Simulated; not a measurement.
# Simulated STM of Ni monolayer on Ti(0001), started antiferromagnetic, part 2 of 2

What would an STM show on Ni monolayer on Ti(0001), started antiferromagnetic at several biases?

Plane-wave DFT, PBE, built-in PAW (the session's first sound run).

So far. Step 2 (Relaxing the slab): The work function of the upper face is 4.19 eV.

In doubt: warnings of the run leave room for a lower electronic state (step 3), so energies may not be the lowest and differences between runs may mislead.

## Step 3: Band densities for the images (continued)

Band density in the ca plane at fractional y = 0.000, with atoms of Ti and Ni within 0.2 Å of it.

Values in units of 1e0 Å⁻³, 9 rows by 16 columns, each cell a mean:
```
0.6 0.1 0.1 0.1 0.4 0.4 0.1 0.1 1.5 2.8 0.0 0.0 0.0 0.0 0.0 0.0
0.1 0.1 0.1 0.1 0.1 0.1 0.1 0.1 0.1 0.1 0.0 0.0 0.0 0.0 0.0 0.0
0.1 0.1 0.1 0.1 0.1 0.1 0.1 0.1 0.1 0.1 0.0 0.0 0.0 0.0 0.0 0.0
0.4 0.1 0.1 0.1 0.3 0.3 0.1 0.1 1.0 1.7 0.0 0.0 0.0 0.0 0.0 0.0
0.9 0.1 0.1 0.1 0.6 0.6 0.1 0.1 3.0 5.9 0.1 0.0 0.0 0.0 0.0 0.0
0.3 0.1 0.1 0.1 0.2 0.2 0.1 0.1 0.4 0.6 0.0 0.0 0.0 0.0 0.0 0.0
0.1 0.1 0.1 0.1 0.1 0.1 0.1 0.1 0.1 0.1 0.0 0.0 0.0 0.0 0.0 0.0
0.2 0.1 0.1 0.1 0.2 0.2 0.1 0.1 0.2 0.3 0.0 0.0 0.0 0.0 0.0 0.0
0.8 0.1 0.1 0.1 0.6 0.5 0.1 0.1 2.6 5.0 0.1 0.0 0.0 0.0 0.0 0.0
```
Columns run along c (16.0 Å, from fractional 0.32 to 0.94 of the cell), rows up along a (5.9 Å). Atoms in or near the plane, at fractional coordinates: Ti at (0.33, 0.00), Ti at (0.33, 0.50), Ti at (0.51, 0.00), Ti at (0.51, 0.50), Ni at (0.66, 0.00), Ni at (0.66, 0.50).

By hand: a state at energy E under a flat barrier decays with κ = 0.512 √(barrier in eV) Å⁻¹. For the window at +0.3 V the mean barrier is 4.20 − (+0.15) = 4.05 eV, so κ = 1.03 Å⁻¹ for states at the zone centre; the fit gives 1.06 Å⁻¹. It is larger, as for states with momentum along the surface, which decay faster.

Over the biases and setpoints the corrugation runs from 0.0022 to 0.091 Å.

## Step 4: A changed input

A run with a changed input: it repeats the earlier run that gave the images with kpoints.mp_grid.grid from [12, 24, 1] to [3, 6, 1]; its output block differs too.

The input, input.yaml:

```yaml
crystal:
  lattice:
    - [5.9, 0.0, 0.0]
    - [1.475, 2.5547749412, 0.0]
    - [0.0, 0.0, 26.0529895]
  atoms:
    - { symbol: Ti, position: [0.0, 0.0, 0.326258144] }
    - { symbol: Ti, position: [0.5, 0.0, 0.326258144] }
    - { symbol: Ti, position: [0.33333333, 0.66666667, 0.4161633735] }
    - { symbol: Ti, position: [0.83333333, 0.66666667, 0.4161633735] }
    - { symbol: Ti, position: [-3.04732e-05, -3.20954e-05, 0.5071828904] }
    - { symbol: Ti, position: [0.4999694385, -3.20081e-05, 0.5071829452] }
    - { symbol: Ti, position: [0.333231977, 0.6667706225, 0.5953924696] }
    - { symbol: Ti, position: [0.8332318223, 0.666770778, 0.5953924279] }
    - { symbol: Ni, position: [-0.0001057577, 6.87413e-05, 0.6640142646], spin: 3.0 }
    - { symbol: Ni, position: [0.499894453, 6.85311e-05, 0.6640142151], spin: -3.0 }
magnetization:
  spin_polarized: true
kpoints:
  mp_grid: { grid: [3, 6, 1] }
hamiltonian:
  xc: pbe
scf:
  occupations: { method: fermi_dirac, width: 0.05 }
  convergence: { dr2_threshold: 1.0e-09 }
  n_extra_bands: 22
efield:
  axis: 3
  dipole_correction: true
  ramp_position: 0.97
  ramp_width: 0.06
output:
  band_densities: [{ e_range: [-1.0, 0] }, { e_range: [0, 1.0] }]
  write_potential: true
  write_density: true
  volumetric_format: npy
```

Command:

```console
$ dft run input.yaml --threads 4 --pin off --max-ram 6144MiB --backend cpu --events-out ev --progress --plain --runs-dir out
```

Wall time 5.1 min (4 threads of Intel Xeon Platinum 8488C (Sapphire Rapids), shared host); peak memory 2.1 GiB; 20 min of CPU time.

```
                                                 quantity  this run  earlier run  difference
                           work function, upper face (eV)     4.188        4.203      -0.015
                           work function, lower face (eV)     4.254        4.466       -0.21
                            dipole along the normal (e·Å)  0.005513      0.02190      -0.016
                                        total moment (μB)     1.730      5.18e-5         1.7
                             decay constant at -1 V (Å⁻¹)     1.196        1.170       0.026
               corrugation at -1 V, setpoint from 3 Å (Å)   0.09036      0.08703      0.0033
corrugation at -1 V, setpoint from 3 Å, polarised tip (Å)   0.09259      0.08703      0.0056
                             decay constant at +1 V (Å⁻¹)     1.034        1.000       0.033
               corrugation at +1 V, setpoint from 3 Å (Å)   0.05601      0.04663      0.0094
```

What moves beyond 0.01 in its unit (for the dipole 0.5 % and 5e-5 e·Å, for corrugations under 0.1 Å a tenth of their size): dipole along the normal (-0.0164 e·Å), total moment (+1.73 μB), work function, lower face (-0.212 eV), decay constant at +1 V (+0.0334 Å⁻¹) and decay constant at -1 V (+0.0258 Å⁻¹), among others.

The change shows in the results, which are not taken further.

## Step 5: A changed input

This step: plane-wave DFT, PBE, built-in PAW; Tersoff-Hamann images, but for the change named below.

Another changed input: it repeats the earlier run that gave the images with hamiltonian.hubbard to sites: [species: Ti, l: d, u_eff: 3.0], double_counting: fll; its output block differs too.

input.yaml, as its differences from that of step 4:

```diff
@@ -19,5 +19,6 @@
 kpoints:
-  mp_grid: { grid: [3, 6, 1] }
+  mp_grid: { grid: [12, 24, 1] }
 hamiltonian:
   xc: pbe
+  hubbard: { sites: [{ species: Ti, l: d, u_eff: 3.0 }], double_counting: fll }
 scf:
```

The job ended after 3.5 s (4 threads; peak memory 2.1 GiB).

The program refused the input before any cycle.

The program's message: “Error: memory limit exceeded: the `scf loop` phase needs 6.10 GiB against the run's memory maximum of 6.00 GiB; largest carriers: wavefunctions 2.94 GiB, hubbard atomic tables 1.67 GiB, open shells' w …”

## Step 6: Summary of results

```
work function                                                         : 4.20 eV
filled states, sample bias -0.3 V, setpoint the mean density at 3 Å   : corrugation 0.091 Å, highest over Ni
filled states, sample bias -0.3 V, setpoint the mean density at 4.5 Å : corrugation 0.015 Å, highest over Ni
filled states, sample bias -1 V, setpoint the mean density at 3 Å     : corrugation 0.087 Å, highest over Ni
filled states, sample bias -1 V, setpoint the mean density at 4.5 Å   : corrugation 0.0099 Å, too flat to name a site
filled states, sample bias -2 V, setpoint the mean density at 3 Å     : corrugation 0.022 Å, highest over Ni
filled states, sample bias -2 V, setpoint the mean density at 4.5 Å   : corrugation 0.0022 Å, too flat to name a site
empty states, sample bias +0.3 V, setpoint the mean density at 3 Å    : corrugation 0.048 Å, highest over Ni
empty states, sample bias +0.3 V, setpoint the mean density at 4.5 Å  : corrugation 0.0038 Å, too flat to name a site
empty states, sample bias +1 V, setpoint the mean density at 3 Å      : corrugation 0.047 Å, highest over Ni
empty states, sample bias +1 V, setpoint the mean density at 4.5 Å    : corrugation 0.0026 Å, too flat to name a site
empty states, sample bias +2 V, setpoint the mean density at 3 Å      : corrugation 0.040 Å, highest over Ni
empty states, sample bias +2 V, setpoint the mean density at 4.5 Å    : corrugation 0.0023 Å, too flat to name a site
```

What this shows: The bright spots lie over Ni in the filled states and over Ni in the empty states, with corrugations from 0.0022 to 0.091 Å. Between 3 and 5 Å the density falls as exp(−2κz) with κ from 0.89 to 1.21 Å⁻¹, so the current drops by a factor of 5.9 to 11 per ångström. The Tersoff-Hamann model takes an s-wave tip and leaves out forces between tip and sample. The in-plane cell was held at the value typed in, not relaxed. The magnetic order is the one reached from the typed start; other orders were not compared. The program flags that a lower electronic or magnetic state may exist in some of these runs, so differences between them are in doubt.

[Logs are printed without paths, hosts, clocks, repeated set-up lines and the standing remarks that a program may print on its own settings, such as how far it seeks lower states.]

[Hosts, paths, dates, database ids (printed as entryN), source tags and the programs' standing remarks are cut or masked in the printed files.]
